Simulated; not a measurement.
# How the conductance of CuAu/AlN/Al changes with thickness, part 5 of 5

Aim: the conductance of CuAu/AlN/Al junctions as the barrier thickens. The lower electrode is CuAu L1_0(001), the upper one Al fcc(001); the barrier is AlN rock salt(001) (non-polar). In the first transport cell, after relaxation, the nearest pair of electrode and barrier is Au–Al at 2.85 Å, along the normal, at the lower face and Al–N at 2.09 Å, along the normal, at the upper one. All share a net of side 2.878 Å, which strains the lower electrode by +0.0 %, the upper one by +0.8 % and the barrier by +0.0 %, against typed lattice constants near PBE's. The first steps treat the bulk electrodes alone.

PBE DFT, plane waves, PAW files (the session's first sound run).

So far, transmission at the Fermi level (a spin, zone mean): step 5 (T(E) of the junction) 0.00168; step 6 (conductance on a fine mesh, atomic planes in the barrier 2, gap between the …) 0.0750; step 7 (conductance, atomic planes in the barrier 3, gap between the electrodes 9.21 Å) 0.0132; step 8 (conductance on a fine mesh, 31 atoms) 0.00215. Also channels of the lower lead: step 5 0.896.

**9. Conductance on a fine mesh, atomic planes in the barrier 5, gap between the electrodes 13.36 Å**

Level of this step: PBE DFT, plane waves, PAW files; ballistic transmission by layer matching between semi-infinite leads.

System of this step: CuAu/AlN/Al. The cell holds 33 atoms: 8 Au, 7 Cu, 5 N and 13 Al. Its edges and angles: a = 2.878 Å, b = 2.878 Å, c = 66.611 Å, α = 90.0°, β = 90.0°, γ = 90.0°. Regions: left electrode, 15 atoms (8 Au and 7 Cu); barrier, 10 atoms (5 N and 5 Al); right electrode, 8 atoms (8 Al). Vacuum lies along c.

Barrier layers are added or taken out in the middle, and the relaxed faces stay.

input.yaml

```yaml
crystal:
  lattice:
    - [2.878, 0.0, 0.0]
    - [0.0, 2.878, 0.0]
    - [0.0, 0.0, 66.6113705246]
  atoms:
    - { symbol: Au, position: [0.5, 0.5, 0.1050871637] }
    - { symbol: Cu, position: [0.0, 0.0, 0.1322506101] }
    - { symbol: Au, position: [0.5, 0.5, 0.1594140565] }
    - { symbol: Cu, position: [0.0, 0.0, 0.186577503] }
    - { symbol: Au, position: [0.5, 0.5, 0.2137409494] }
    - { symbol: Cu, position: [0.0, 0.0, 0.2409043958] }
    - { symbol: Au, position: [0.5, 0.5, 0.2680678422] }
    - { symbol: Cu, position: [0.0, 0.0, 0.2952312886] }
    - { symbol: Au, position: [0.5, 0.5, 0.322394735] }
    - { symbol: Cu, position: [0.0, 0.0, 0.3495581814] }
    - { symbol: Au, position: [0.5, 0.5, 0.3767216278] }
    - { symbol: Cu, position: [0.0, 0.0, 0.4038850743] }
    - { symbol: Au, position: [0.5, 0.5, 0.4310485207] }
    - { symbol: Cu, position: [0.0, 0.0, 0.4582119671] }
    - { symbol: Au, position: [0.5, 0.5, 0.4851369915] }
    - { symbol: "N", position: [0.0, 0.0, 0.5296458406] }
    - { symbol: Al, position: [0.5, 0.5, 0.5279803188] }
    - { symbol: "N", position: [0.5, 0.5, 0.5608838358] }
    - { symbol: Al, position: [0.0, 0.0, 0.5591639034] }
    - { symbol: "N", position: [0.0, 0.0, 0.5920138035] }
    - { symbol: Al, position: [0.5, 0.5, 0.5902938711] }
    - { symbol: "N", position: [0.5, 0.5, 0.6231711848] }
    - { symbol: Al, position: [0.0, 0.0, 0.6213964252] }
    - { symbol: "N", position: [0.0, 0.0, 0.6543780484] }
    - { symbol: Al, position: [0.5, 0.5, 0.652672854] }
    - { symbol: Al, position: [0.0, 0.0, 0.6856881359] }
    - { symbol: Al, position: [0.5, 0.5, 0.7158074581] }
    - { symbol: Al, position: [0.0, 0.0, 0.7456583544] }
    - { symbol: Al, position: [0.5, 0.5, 0.7755092508] }
    - { symbol: Al, position: [0.0, 0.0, 0.8053601472] }
    - { symbol: Al, position: [0.5, 0.5, 0.8352110435] }
    - { symbol: Al, position: [0.0, 0.0, 0.8650619399] }
    - { symbol: Al, position: [0.5, 0.5, 0.8949128363] }
kpoints:
  mp_grid: { grid: [10, 10, 1] }
scf:
  occupations: { method: fermi_dirac, width: 0.1 }
  max_iter: 150
hamiltonian:
  xc: pbe
output:
  transmission:
    kmesh: [28, 28]
    e_range: [-0.26, 0.27]
    de: 0.0375
    leads: [[6, 8], [29, 30]]
```

Launch:

```
> dft run input.yaml --threads 4 --pin off --max-ram 10240MiB --backend cpu --events-out ev --progress --plain --runs-dir out
```

Numbers of over 12 decimals in the logs are rounded to 6 here.

The program printed:

```text
[...]
Crystal: 33 atoms, lattice volume = 551.734 Å³
Basis set: ecut = 420 eV, 10739 PW (Γ)
Bands: 210, of which v1, the nominal top of the filled ones, is band 175 counted from 1 (174 counted from 0)
Symmetry: 8 space group operations
[...]
k-points: 21 of 100
[...]
channels       : 9.298469e-1 a spin
[...]
slowest decay  : 0.0066 /Å at (0.4286, 0.1071)
[...]
filled         : 1.3 meV under the level at which it is neutral
    channels       : 1.613520e0 a spin
[...]
slowest decay  : 0.0111 /Å at (0.5000, 0.4643)
  junction   : crystal 0 to crystal 1, 21.27 to 51.95 Å
    transmission   : 4.330241e-4 a spin
[...]
resistance     : 2.4176e0 Ω µm² beyond half of each lead's own
[key lines of the parts left out:]
SCF converged after 11 iterations
Free energy (F): -160488.604474 eV
Fermi energy:    10.503629 eV
```

It took 3.1 min on 4 threads of Arm Neoverse V2, shared host; peak memory 3.4 GiB.

One spin. Transmission, zone mean against energy, zero at the Fermi level:

```tsv
energy (eV)	transmission, zone mean
-0.260	5.1e-4
-0.223	5.0e-4
-0.185	5.0e-4
-0.147	5.0e-4
-0.110	4.8e-4
-0.072	4.6e-4
-0.035	4.4e-4
0.003	4.3e-4
0.040	4.4e-4
0.077	4.5e-4
0.115	4.7e-4
0.152	4.8e-4
0.190	4.7e-4
0.228	4.4e-4
0.265	4.1e-4
```

G = 4.1e11 S/m² (1/G = 2.42 Ω µm²), 0.20 times the step before of this kind. The largest error estimate is 21 %, from the mesh across the current. In the worse lead the potential repeats within 36 meV, which the program flags as too much for a lead, so G carries that doubt.

**10. Conductance on a fine mesh, atomic planes in the barrier 6, gap between the electrodes 15.43 Å**

System of this step: CuAu/AlN/Al. The cell holds 35 atoms: 8 Au, 7 Cu, 6 N and 14 Al. Its edges and angles: a = 2.878 Å, b = 2.878 Å, c = 68.685 Å, α = 90.0°, β = 90.0°, γ = 90.0°. Regions: left electrode, 15 atoms (8 Au and 7 Cu); barrier, 12 atoms (6 N and 6 Al); right electrode, 8 atoms (8 Al). Vacuum lies along c.

Barrier layers are added or taken out in the middle, and the relaxed faces stay.

input.yaml

```yaml
crystal:
  lattice:
    - [2.878, 0.0, 0.0]
    - [0.0, 2.878, 0.0]
    - [0.0, 0.0, 68.6849803378]
  atoms:
    - { symbol: Au, position: [0.5, 0.5, 0.1019145666] }
    - { symbol: Cu, position: [0.0, 0.0, 0.1282579445] }
    - { symbol: Au, position: [0.5, 0.5, 0.1546013224] }
    - { symbol: Cu, position: [0.0, 0.0, 0.1809447003] }
    - { symbol: Au, position: [0.5, 0.5, 0.2072880782] }
    - { symbol: Cu, position: [0.0, 0.0, 0.2336314561] }
    - { symbol: Au, position: [0.5, 0.5, 0.259974834] }
    - { symbol: Cu, position: [0.0, 0.0, 0.2863182119] }
    - { symbol: Au, position: [0.5, 0.5, 0.3126615898] }
    - { symbol: Cu, position: [0.0, 0.0, 0.3390049677] }
    - { symbol: Au, position: [0.5, 0.5, 0.3653483456] }
    - { symbol: Cu, position: [0.0, 0.0, 0.3916917236] }
    - { symbol: Au, position: [0.5, 0.5, 0.4180351015] }
    - { symbol: Cu, position: [0.0, 0.0, 0.4443784794] }
    - { symbol: Au, position: [0.5, 0.5, 0.4704906333] }
    - { symbol: "N", position: [0.0, 0.0, 0.5136557535] }
    - { symbol: Al, position: [0.5, 0.5, 0.5120405141] }
    - { symbol: "N", position: [0.5, 0.5, 0.5439506691] }
    - { symbol: Al, position: [0.0, 0.0, 0.5422826616] }
    - { symbol: "N", position: [0.0, 0.0, 0.5741408184] }
    - { symbol: Al, position: [0.5, 0.5, 0.572472811] }
    - { symbol: "N", position: [0.5, 0.5, 0.6043309677] }
    - { symbol: Al, position: [0.0, 0.0, 0.6026629603] }
    - { symbol: "N", position: [0.0, 0.0, 0.634547703] }
    - { symbol: Al, position: [0.5, 0.5, 0.6328265236] }
    - { symbol: "N", position: [0.5, 0.5, 0.6648124267] }
    - { symbol: Al, position: [0.0, 0.0, 0.6631587124] }
    - { symbol: Al, position: [0.5, 0.5, 0.695177258] }
    - { symbol: Al, position: [0.0, 0.0, 0.7243872733] }
    - { symbol: Al, position: [0.5, 0.5, 0.7533369667] }
    - { symbol: Al, position: [0.0, 0.0, 0.78228666] }
    - { symbol: Al, position: [0.5, 0.5, 0.8112363534] }
    - { symbol: Al, position: [0.0, 0.0, 0.8401860467] }
    - { symbol: Al, position: [0.5, 0.5, 0.8691357401] }
    - { symbol: Al, position: [0.0, 0.0, 0.8980854334] }
kpoints:
  mp_grid: { grid: [10, 10, 1] }
scf:
  occupations: { method: fermi_dirac, width: 0.1 }
  max_iter: 150
hamiltonian:
  xc: pbe
output:
  transmission:
    kmesh: [28, 28]
    e_range: [-0.26, 0.27]
    de: 0.0375
    leads: [[6, 8], [31, 32]]
```

The program printed:

```text
[...]
Crystal: 35 atoms, lattice volume = 568.910 Å³
Basis set: ecut = 420 eV, 11089 PW (Γ)
Bands: 215, of which v1, the nominal top of the filled ones, is band 179 counted from 1 (178 counted from 0)
Symmetry: 8 space group operations
[...]
k-points: 21 of 100
[...]
channels       : 9.298469e-1 a spin
[...]
slowest decay  : 0.0066 /Å at (0.4286, 0.1071)
[...]
filled         : 1.3 meV under the level at which it is neutral
    channels       : 1.613520e0 a spin
[...]
slowest decay  : 0.0111 /Å at (0.5000, 0.4643)
  junction   : crystal 0 to crystal 1, 21.27 to 54.03 Å
    transmission   : 8.841949e-5 a spin
[...]
resistance     : 1.1800e1 Ω µm² beyond half of each lead's own
[key lines of the parts left out:]
SCF converged after 11 iterations
Free energy (F): -161412.476694 eV
Fermi energy:    10.553926 eV
```

Run time: 3.4 min. Hardware: 4 threads; peak memory 3.6 GiB.

G = 8.5e10 S/m² (1/G = 11.8 Ω µm²), 0.20 times the step before of this kind. The largest error estimate is 28 %, from the mesh across the current. In the worse lead the potential repeats within 36 meV, which the program flags as too much for a lead, so G carries that doubt.

**11. The series together**

Times are for 4 threads of Arm Neoverse V2, shared host. Results by setting:

```tsv
no.	gap between the electrodes (Å)	junction conductance (S/m²)	resistance-area product beyond the leads (Ω um²)	time	memory (GiB)
1	7.14	7.04e13	0.01331	2.6 min	2.9
2	9.21	1.24e13	0.07942	2.8 min	3.1
3	11.29	2.02e12	0.4937	2.9 min	3.2
4	13.36	4.13e11	2.418	3.1 min	3.4
5	15.43	8.47e10	11.8	3.4 min	3.6
```

The runs together. Transmission, zone mean against energy, zero at the Fermi level:

```tsv
energy (eV)	7.14	9.21	11.29	13.36	15.43
-0.260	0.0703	0.0158	0.00275	5.1e-4	1.2e-4
-0.223	0.0688	0.0152	0.00247	5.0e-4	1.2e-4
-0.185	0.0705	0.0150	0.00232	5.0e-4	1.2e-4
-0.147	0.0717	0.0150	0.00223	5.0e-4	1.2e-4
-0.110	0.0732	0.0152	0.00219	4.8e-4	1.2e-4
-0.072	0.0749	0.0148	0.00219	4.6e-4	1.1e-4
-0.035	0.0751	0.0140	0.00218	4.4e-4	9.7e-5
0.003	0.0750	0.0132	0.00215	4.3e-4	8.8e-5
0.040	0.0757	0.0137	0.00269	4.4e-4	8.2e-5
0.077	0.0751	0.0118	0.00210	4.5e-4	7.8e-5
0.115	0.0771	0.0118	0.00211	4.7e-4	7.8e-5
0.152	0.0785	0.0120	0.00209	4.8e-4	7.7e-5
0.190	0.0809	0.0121	0.00206	4.7e-4	7.6e-5
0.228	0.0788	0.0121	0.00206	4.4e-4	7.4e-5
0.265	0.0792	0.0118	0.00209	4.1e-4	7.3e-5
```

**12. Decay with thickness**

This step: Fit of the logarithm of the conductance against the barrier's thickness, from PBE DFT, plane waves, PAW files.

No new run: the logarithm is fitted against the thickness.

This step gave:

```
decay constant of the conductance : 0.81 Å⁻¹
r.m.s. misfit of ln G             : 0.07
```

From the end points alone, β = ln(7.04e+13 / 8.47e+10) / 8.29 Å = 6.72 / 8.29 Å = 0.81 Å⁻¹.

**13. A repeat with changed settings**

This step: PBE DFT, plane waves, PAW files; ballistic transmission by layer matching between semi-infinite leads; changed: total_charge = 1, scf.occupations.method = "gaussian", scf.occupations.width = 0.01, basis.ecutwfc = "58.8 Ry".

System of this step: CuAu/AlN/Al. The cell holds 31 atoms: 8 Au, 7 Cu, 4 N and 12 Al. Cell: a = 2.878 Å, b = 2.878 Å, c = 64.538 Å, α = 90.0°, β = 90.0°, γ = 90.0°. Regions: left electrode, 15 atoms (8 Au and 7 Cu); barrier, 8 atoms (4 N and 4 Al); right electrode, 8 atoms (8 Al). Vacuum lies along c. The cell carries charge +1.

This run repeats an earlier one, its twin (the spectrum run, 4 atomic planes between the electrodes), with four settings changed (scf.occupations.method, scf.occupations.width, total_charge, basis.ecutwfc; files written aside). It is meant to test how the run responds to these settings. Where the input is shown as a difference, that is against the step before, not the twin.

input.yaml

```yaml
crystal:
  lattice:
    - [2.878, 0.0, 0.0]
    - [0.0, 2.878, 0.0]
    - [0.0, 0.0, 64.5377607113]
  atoms:
    - { symbol: Au, position: [0.5, 0.5, 0.1084636331] }
    - { symbol: Cu, position: [0.0, 0.0, 0.1364998459] }
    - { symbol: Au, position: [0.5, 0.5, 0.1645360587] }
    - { symbol: Cu, position: [0.0, 0.0, 0.1925722716] }
    - { symbol: Au, position: [0.5, 0.5, 0.2206084844] }
    - { symbol: Cu, position: [0.0, 0.0, 0.2486446972] }
    - { symbol: Au, position: [0.5, 0.5, 0.27668091] }
    - { symbol: Cu, position: [0.0, 0.0, 0.3047171228] }
    - { symbol: Au, position: [0.5, 0.5, 0.3327533356] }
    - { symbol: Cu, position: [0.0, 0.0, 0.3607895484] }
    - { symbol: Au, position: [0.5, 0.5, 0.3888257612] }
    - { symbol: Cu, position: [0.0, 0.0, 0.4168619741] }
    - { symbol: Au, position: [0.5, 0.5, 0.4448981869] }
    - { symbol: Cu, position: [0.0, 0.0, 0.4729343997] }
    - { symbol: Au, position: [0.5, 0.5, 0.5007245299] }
    - { symbol: "N", position: [0.0, 0.0, 0.5466634563] }
    - { symbol: Al, position: [0.5, 0.5, 0.544944421] }
    - { symbol: "N", position: [0.5, 0.5, 0.578905134] }
    - { symbol: Al, position: [0.0, 0.0, 0.5771299398] }
    - { symbol: "N", position: [0.0, 0.0, 0.6110636075] }
    - { symbol: Al, position: [0.5, 0.5, 0.6092318245] }
    - { symbol: "N", position: [0.5, 0.5, 0.6432731531] }
    - { symbol: Al, position: [0.0, 0.0, 0.6415131706] }
    - { symbol: Al, position: [0.5, 0.5, 0.6755892394] }
    - { symbol: Al, position: [0.0, 0.0, 0.7066763008] }
    - { symbol: Al, position: [0.5, 0.5, 0.7374863118] }
    - { symbol: Al, position: [0.0, 0.0, 0.7682963228] }
    - { symbol: Al, position: [0.5, 0.5, 0.7991063338] }
    - { symbol: Al, position: [0.0, 0.0, 0.8299163449] }
    - { symbol: Al, position: [0.5, 0.5, 0.8607263559] }
    - { symbol: Al, position: [0.0, 0.0, 0.8915363669] }
kpoints:
  mp_grid: { grid: [10, 10, 1] }
scf:
  occupations: { method: gaussian, width: 0.01 }
  max_iter: 150
hamiltonian:
  xc: pbe
output:
  transmission:
    kmesh: [12, 12]
    e_range: [-2, 3]
    de: 0.1
    leads: [[6, 8], [27, 28]]
  dos: { projected: true, e_range: [-6, 5], de: 0.05 }
  write_potential: true
  write_density: true
  volumetric_format: npy
total_charge: 1
basis:
  ecutwfc: "58.8 Ry"
```

The program printed:

```text
Engine: dft, aarch64-unknown-linux-gnu
Pseudopotentials: kind: paw
Pseudopotential: Au, paw, valence charge 19, recommended cutoff 420 eV (normal), Au.paw
Pseudopotential: Cu, paw, valence charge 19, recommended cutoff 420 eV (normal), Cu.paw
Pseudopotential: N, paw, valence charge 5, recommended cutoff 420 eV (normal), N.paw
Pseudopotential: Al, paw, valence charge 3, recommended cutoff 420 eV (normal), Al.paw
Functional definition: PBE
  parameter kappa = 0.804
  parameter beta = 0.066725
  exchange = pbe_x(kappa = kappa, mu = beta*pi^2/3)
  correlation = pbe_c(beta = beta)
Crystal: 31 atoms, lattice volume = 534.559 Å³
Basis set: ecut = 800.014756 eV, 27569 PW (Γ)
Bands: 204, of which v1, the nominal top of the filled ones, is band 170 counted from 1 (169 counted from 0)
Symmetry: 8 space group operations
Space group: P4mm (ITA 99), of the structure as read, at distance tolerance 8.1e-5 Å
k-points: 21 of 100
Non-local potential: Au, projectors of the file, l = 0: 3, l = 1: 2, l = 2: 2, l = 3: 1
Non-local potential: Cu, projectors of the file, l = 0: 3, l = 1: 2, l = 2: 3, l = 3: 1
Non-local potential: N, projectors of the file, l = 0: 2, l = 1: 2, l = 2: 1
Non-local potential: Al, projectors of the file, l = 0: 2, l = 1: 2, l = 2: 1
PAW form: soft (Blöchl's): semilocal exchange-correlation on the pseudo side does not see the compensation charge
PAW one-centre angular grid: Au, 590 points (default); XC on 64 Gauss nodes
PAW one-centre angular grid: Cu, 590 points (default); XC on 64 Gauss nodes
PAW one-centre angular grid: N, 110 points (default); XC on 64 Gauss nodes
PAW one-centre angular grid: Al, 110 points (default); XC on 64 Gauss nodes
Initial density: superposition of atomic densities (neutral atoms scaled as one to the charged cell's electrons: chi_scale 0, normalization atom), corrected by the library's trained network
Initial wavefunctions: pseudopotential atomic-orbital guess
Functional: x = pbe(κ = 0.804, μ = 0.219515), c = pbe(β = 0.066725)
SCF iter   1: F=—  HF=-161731.187452 eV  |F-HF|=—  |Δ(HF+E_count)|=         —  Δρ=5.05e-1  dr2=3.24e5  ethr=1.77e-3  ⟨swp⟩=34.4  Hψ=58793  notcnv=0  defer=522
preconditioner: auto → LDOS  [insulator: Δε(μ)=0.036 eV  Ē_g=15.009 eV  σ=0.010 eV  W_gap=0.64  n_scr=158 (ndim 8)  ℏωp=21.0 eV  f_vac=0.170  D(μ)=9.35/eV (n_scr^D=36)  ε∞_Penn≈3.0  β→1.0]
SCF iter   2: F=—  HF=-2091142.254995 eV  |F-HF|=—  |Δ(HF+E_count)|=    1.93e6  Δρ=3.04e0  dr2=9.75e6  ethr=1.77e-3  ⟨swp⟩=46.0  Hψ=270532  notcnv=3576  defer=708  recentre
SCF iter   3: F=—  HF=-271341.584757 eV  |F-HF|=—  |Δ(HF+E_count)|=    1.82e6  Δρ=2.47e0  dr2=6.75e6  ethr=1.77e-3  ⟨swp⟩=46.0  Hψ=212134  notcnv=3582  defer=702
SCF iter   4: F=—  HF=-195712.771662 eV  |F-HF|=—  |Δ(HF+E_count)|=    7.56e4  Δρ=2.08e0  dr2=3.68e6  ethr=1.77e-3  ⟨swp⟩=46.0  Hψ=238168  notcnv=403  defer=709
SCF iter   5: F=—  HF=-245265.586093 eV  |F-HF|=—  |Δ(HF+E_count)|=    4.96e4  Δρ=2.17e0  dr2=3.77e6  ethr=1.77e-3  ⟨swp⟩=46.0  Hψ=130918  notcnv=853  defer=708
SCF iter   6: F=—  HF=-369392.601781 eV  |F-HF|=—  |Δ(HF+E_count)|=    1.24e5  Δρ=2.47e0  dr2=4.61e6  ethr=1.77e-3  ⟨swp⟩=46.0  Hψ=158474  notcnv=1550  defer=707
SCF iter   7: F=—  HF=-424198.514369 eV  |F-HF|=—  |Δ(HF+E_count)|=    5.48e4  Δρ=2.54e0  dr2=4.84e6  ethr=1.77e-3  ⟨swp⟩=46.0  Hψ=140102  notcnv=1389  defer=713
SCF iter   8: F=—  HF=-437430.264971 eV  |F-HF|=—  |Δ(HF+E_count)|=    1.32e4  Δρ=2.39e0  dr2=4.38e6  ethr=1.77e-3  ⟨swp⟩=46.0  Hψ=190532  notcnv=2919  defer=702
WARN: SCF iteration 8: the Harris–Foulkes energy stands at -4.3743e5 eV, against -161731.1875 eV at iteration 1 (that of least residual so far), and has stood under the runaway watch's bar for 3 iterations running; the SCF is not ended for it (`scf.max_iter` in the input reference has the rule and what to try)
SCF iter   9: F=—  HF=-475854.761669 eV  |F-HF|=—  |Δ(HF+E_count)|=    3.84e4  Δρ=2.39e0  dr2=4.04e6  ethr=1.77e-3  ⟨swp⟩=46.0  Hψ=192274  notcnv=2748  defer=714
SCF iter  10: F=—  HF=-599008.131951 eV  |F-HF|=—  |Δ(HF+E_count)|=    1.23e5  Δρ=2.39e0  dr2=3.76e6  ethr=1.77e-3  ⟨swp⟩=46.0  Hψ=181489  notcnv=2191  defer=709
SCF iter  11: F=—  HF=-517715.104362 eV  |F-HF|=—  |Δ(HF+E_count)|=    8.13e4  Δρ=2.07e0  dr2=1.05e6  ethr=1.77e-3  ⟨swp⟩=46.0  Hψ=250020  notcnv=3324  defer=713
SCF iter  12: F=—  HF=-327689.929601 eV  |F-HF|=—  |Δ(HF+E_count)|=    1.90e5  Δρ=2.32e0  dr2=2.47e6  ethr=1.77e-3  ⟨swp⟩=46.0  Hψ=224686  notcnv=3075  defer=722  recentre
SCF iter  13: F=—  HF=-294460.864987 eV  |F-HF|=—  |Δ(HF+E_count)|=    3.32e4  Δρ=2.76e0  dr2=3.30e6  ethr=1.77e-3  ⟨swp⟩=46.0  Hψ=196370  notcnv=2421  defer=717
Error: SIGTERM received: cancelled by the caller after 13 completed SCF iterations
```

Elapsed: 56 min, on 4 threads; peak memory 7.5 GiB.

Residual by cycle:

cycle, log10 residual and a bar from the least value:
```
        1        5.5 
        2        7.0 ##############################
        3        6.8 ###########################
        4        6.6 #####################
        5        6.6 ######################
        6        6.7 #######################
        8        6.6 #######################
        9        6.6 ######################
       10        6.6 ######################
       11        6.0 ##########
       12        6.4 ##################
       13        6.5 ####################
```

The run was cut off at its time limit.

After 13 cycles the residual stands at 3.3e6.

The program's message: “Error: SIGTERM received: cancelled by the caller after 13 completed SCF iterations”

**14. Results**

* 1/G at 7.14 Å gap: 0.0142 Ω um²
* 1/G at 15.4 Å gap: 11.8 Ω um²
* decay constant β: 0.81 Å⁻¹

What this shows: A fit of ln G against d gives β = 0.81 Å⁻¹, and step by step the slopes are 0.84, 0.87, 0.77 and 0.77 Å⁻¹. They agree within a fifth, so G falls as one exponential, by a factor of ten every 2.8 Å. At the Fermi level the layers of the barrier in the wide-window run (4 planes) hold from 0.014 to 0.14 states an eV and atom. A semilocal functional narrows gaps, which tends to make the decay too slow. The program's largest error estimate on these conductances is 34 %, from the mesh across the current, in the run that gave 1.2e13 S/m². In 5 of these 5 runs a lead's potential steps by more than 25 meV, which the program flags as too much. No spin-orbit coupling, phonons, disorder or image charges enter; the interfaces are ordered, one cell wide and lattice-matched by strain. Semilocal gaps are too small, which can bring a band edge of the barrier nearer to the Fermi level than it is.

[Logs are printed without paths, hosts, clocks, repeated set-up lines and the standing remarks that a program may print on its own settings, such as how far it seeks lower states.]

[Hosts, paths, dates, database ids (printed as entryN), source tags and the programs' standing remarks are cut or masked in the printed files.]
